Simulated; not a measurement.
## ZrSeS monolayer, Janus: heat capacity C_V against temperature, fitted and tested on a withheld row

System: ZrSeS monolayer, Janus, 1 Zr, 1 S and 1 Se in the cell. Cell as run: a = 3.685, b = 3.685, c = 30.000 Å, angles 90.0, 90.0, 120.0°, 3 atoms. From the study “Lattice dynamics of ZrSeS monolayer, Janus”.

Method: DFT PBEsol, scalar-relativistic, plane waves, PAW; PAW set soft_1. Settings shared by all rows: cutoff 420 eV, 12×12×1 k-mesh, 6×6×1 q-mesh, fixed occupations, PAW set soft 1. Values taken over the cell's volume include its vacuum. The program's warnings: phonon interpolation lacks quadrupole term. Without the field, the optical modes at Γ span 117 to 319 cm⁻¹. In a sheet or slab the interpolated bending branch near Γ is rough, since the rotational sum rule isn't imposed. The starting cell was built on a prototype and not taken from a measurement. These are harmonic frequencies at zero temperature: anharmonic shifts, linewidths and thermal expansion are left out.

Harmonic thermodynamic functions per atom, from the density of states. Interpolated from a 6×6×1 q mesh.

Results; the value marked ? is withheld:

| temperature (K) | heat capacity C_V (J/mol-atom/K) |
| --- | --- |
| 0 | 0.00 |
| 100 | 14.78 |
| 200 | 21.30 |
| 300 | 23.18 |
| 400 | 23.92 |
| 500 | 24.27 |
| 600 | 24.47 |
| 700 | 24.59 |
| 800 | 24.67 |
| 900 | 24.72 |
| 1000 | ? |

Q: Fit the rows given and predict the heat capacity C_V at temperature = 1000 K.

**Law.** At high temperature the harmonic heat capacity approaches 3R as C_V = 3R (1 − Θ²/20T² + b/T⁴), a parabola in 1/T², with Θ the second-moment Debye temperature. Only rows above 0.85 × 3R are used. In symbols, C_V = c0 + c1 w + c2 w², w = 10⁴/T², with heat capacity C_V in J/mol-atom/K.

**Fit.** Least squares on 8 rows gives c0 = 24.9263, c1 = -16.6779 and c2 = 8.6911.

| temperature (K) | w | computed | fit | computed − fit |
| --- | --- | --- | --- | --- |
| 200 | 0.25 | 21.30 | 21.300 | 0.000 |
| 300 | 0.11111 | 23.18 | 23.180 | 0.000 |
| 400 | 0.0625 | 23.92 | 23.918 | 0.002 |
| 500 | 0.04 | 24.27 | 24.273 | -0.003 |
| 600 | 0.027778 | 24.47 | 24.470 | 0.000 |
| 700 | 0.020408 | 24.59 | 24.590 | 0.000 |
| 800 | 0.015625 | 24.67 | 24.668 | 0.002 |
| 900 | 0.012346 | 24.72 | 24.722 | -0.002 |

The intercept, 24.93, stands against 3R = 24.94 J/(mol K). From the linear term, Θ = √(−20 × 10⁴ c1 / c0) = 366 K.

**Prediction.** At temperature = 1000 K, w = 0.01, so the law predicts 24.760 J/mol-atom/K. The computed value is 24.76 J/mol-atom/K, within one unit of its last digit of the prediction. The row lies beyond the fitted rows, so this is an extrapolation. The miss is of the size of the rounding of the printed values.

Cost of the run (DFPT phonons, PBEsol, ZrSeS, 3 atoms, k-mesh 12×12×1, cutoff 420 eV, q-mesh 6×6×1): 20 min of wall time on 4 threads of Arm Neoverse V1, shared host.

[Hosts, paths, dates, database ids (printed as entryN), source tags and the programs' standing remarks are cut or masked in the printed files.]
